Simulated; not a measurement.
## CdCl2 (model cell, started as fluorite), mode at q = (0, -0.5, -0.5) of 149.4i cm⁻¹, pattern of space group no. 137: energy from the parent against largest atomic shift, fitted and tested on a withheld row

System: CdCl2 (model cell, started as fluorite), mode at q = (0, -0.5, -0.5) of 149.4i cm⁻¹, pattern of space group no. 137, 2 Cd and 4 Cl in the cell. Cell as run: a = 4.503, b = 4.503, c = 6.369 Å, angles 90.0, 90.0, 90.0°, 6 atoms. From the study “CdCl2 (model cell, started as fluorite): a soft mode frozen in”.

Method: DFT LDA, scalar-relativistic, plane waves, PAW. Settings shared by all rows: cutoff 420 eV. Each path keeps the symmetry of its pattern, so a lower phase may lie along a pattern not tried. The starting cell was built on a prototype and not taken from a measurement, so the phase need not exist.

The table, with one value held back:

| largest atomic shift (Å) | energy from the parent (meV/atom) |
| --- | --- |
| 0 | 0.00 |
| 0.04 | -1.54 |
| 0.08 | -6.03 |
| 0.14 | -17.37 |
| 0.22 | ? |
| 0.32 | -63.65 |
| 0.45 | -83.01 |
| 0.6 | -69.12 |

Q: Fit the rows given and predict the energy from the parent at largest atomic shift = 0.22 Å.

**Law.** Measured from the parent, where it is zero, the energy is expanded in even powers of the amplitude, as for a mode whose two signs are alike. In symbols, E = c2 u² + c4 u⁴ + c6 u⁶, with energy from the parent in meV/atom.

**Fit.** Least squares on 6 rows gives c2 = -909.359, c4 = 3083.71 and c6 = -3031.06.

```
largest atomic shift (Å)  computed      fit  computed − fit
                    0.04     -1.54   -1.447          -0.093
                    0.08     -6.03   -5.694          -0.336
                    0.14    -17.37  -16.662          -0.708
                    0.32    -63.65  -64.038           0.388
                    0.45    -83.01  -82.863          -0.147
                     0.6    -69.12  -69.138           0.018
```

The quadratic term is negative, so the parent is unstable along this mode; the fit's minimum lies at u = 0.465 Å, 83.1 meV/atom down.

**Prediction.** At largest atomic shift = 0.22 Å the law predicts -37.133 meV/atom. The computed value is -37.76 meV/atom, 0.627 below the prediction (1.7 % of it). The row lies between fitted rows, so this is an interpolation. The miss is 1.7 times the rms residual of the fit, 0.364.

Wall times in the study that this comes from, which may hold more runs than are used here (LDA, CdCl2, cutoff 420 eV), all on 4 threads of Intel Xeon Platinum 8488C (Sapphire Rapids), shared host:

| run | atoms | k-mesh | q-mesh | runs | wall time |
| --- | --- | --- | --- | --- | --- |
| SCF | 3 | 6×6×6 | – | 1 | 1.6 s |
| cell relaxation | 3 | 6×6×6 | – | 2 | 0.77 to 1.8 s each |
| cell relaxation | 3 | 8×8×8 | – | 1 | 1.4 s |
| SCF | 3 | 8×8×8 | – | 1 | 0.57 s |
| DFPT phonons and Raman tensors | 3 | 8×8×8 | – | 1 | 73 s |
| DFPT phonons | 3 | 8×8×8 | 4×4×4 | 1 | 1.7 min |
| SCF | 6 | 6×6×4 | – | 8 | 1.6 to 1.7 s each |

[Logs are printed without paths, hosts, clocks, repeated set-up lines and the standing remarks that a program may print on its own settings, such as how far it seeks lower states.]

[Hosts, paths, dates, database ids (printed as entryN), source tags and the programs' standing remarks are cut or masked in the printed files.]
